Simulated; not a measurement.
Computed results, one entry a study.

**Simulated STM of Au(111)-c(4x2)-Si surface alloy**

The cell holds 16 atoms: 15 Au and 1 Si. Cell: a = 5.770 Å, b = 4.997 Å, c = 24.367 Å, α = 90.0°, β = 90.0°, γ = 90.0°. Vacuum lies along c.

| Item | Value |
| --- | --- |
| method | plane-wave DFT, r2SCAN, built-in PAW; Tersoff-Hamann images (and 1 further level or step) |
| program | unnamed code |
| settings of one run | cutoff 500 eV, 10×12×1 k-mesh, Fermi-Dirac occupations, smearing width 0.05 eV, surface Au(111)-c(4x2)-Si surface alloy, biases (-0.3, -1, -2, 0.3, 1, 2) V, heights (3, 4.5) Å, PAW set soft 2 |
| cost | 4 runs, 19 min in all on 4 threads of Intel Xeon Platinum 8488C (Sapphire Rapids), shared host (the runs of this entry) |
| notes | The program’s warnings: xc potential rough in thin density. The in-plane cell was held at the value typed in, not relaxed. Spin-orbit coupling is left out, which matters for the bands of elements this heavy. |
| work function | 5.20 eV |
| filled states, sample bias -0.3 V, setpoint the mean density at 3 Å | corrugation 0.36 Å, highest 1.6 Å off the nearest upper atom (Au) |
| filled states, sample bias -0.3 V, setpoint the mean density at 4.5 Å | corrugation 0.30 Å, highest 1.5 Å off the nearest upper atom (Au) |
| filled states, sample bias -1 V, setpoint the mean density at 3 Å | corrugation 0.41 Å, highest over Au |
| filled states, sample bias -1 V, setpoint the mean density at 4.5 Å | corrugation 0.32 Å, highest 1.5 Å off the nearest upper atom (Au) |
| filled states, sample bias -2 V, setpoint the mean density at 3 Å | corrugation 0.37 Å, highest over Au |
| filled states, sample bias -2 V, setpoint the mean density at 4.5 Å | corrugation 0.28 Å, highest 1.5 Å off the nearest upper atom (Au) |
| empty states, sample bias +0.3 V, setpoint the mean density at 3 Å | corrugation 0.61 Å, highest 1.6 Å off the nearest upper atom (Au) |
| empty states, sample bias +0.3 V, setpoint the mean density at 4.5 Å | corrugation 0.52 Å, highest 1.5 Å off the nearest upper atom (Au) |
| empty states, sample bias +1 V, setpoint the mean density at 3 Å | corrugation 0.42 Å, highest over Au |
| empty states, sample bias +1 V, setpoint the mean density at 4.5 Å | corrugation 0.35 Å, highest 1.5 Å off the nearest upper atom (Au) |
| empty states, sample bias +2 V, setpoint the mean density at 3 Å | corrugation 0.43 Å, highest over Au |
| empty states, sample bias +2 V, setpoint the mean density at 4.5 Å | corrugation 0.29 Å, highest over Au |

The bright spots lie over a site between the upper atoms or, by bias and height, over Au in the filled states and over a site between the upper atoms or, by bias and height, over Au in the empty states, with corrugations from 0.28 to 0.61 Å. Between 3 and 5 Å the density falls as exp(−2κz) with κ from 1.13 to 1.32 Å⁻¹, so the current drops by a factor of 9.5 to 14 per ångström.

[Hosts, paths, dates, database ids (printed as entryN), source tags and the programs' standing remarks are cut or masked in the printed files.]
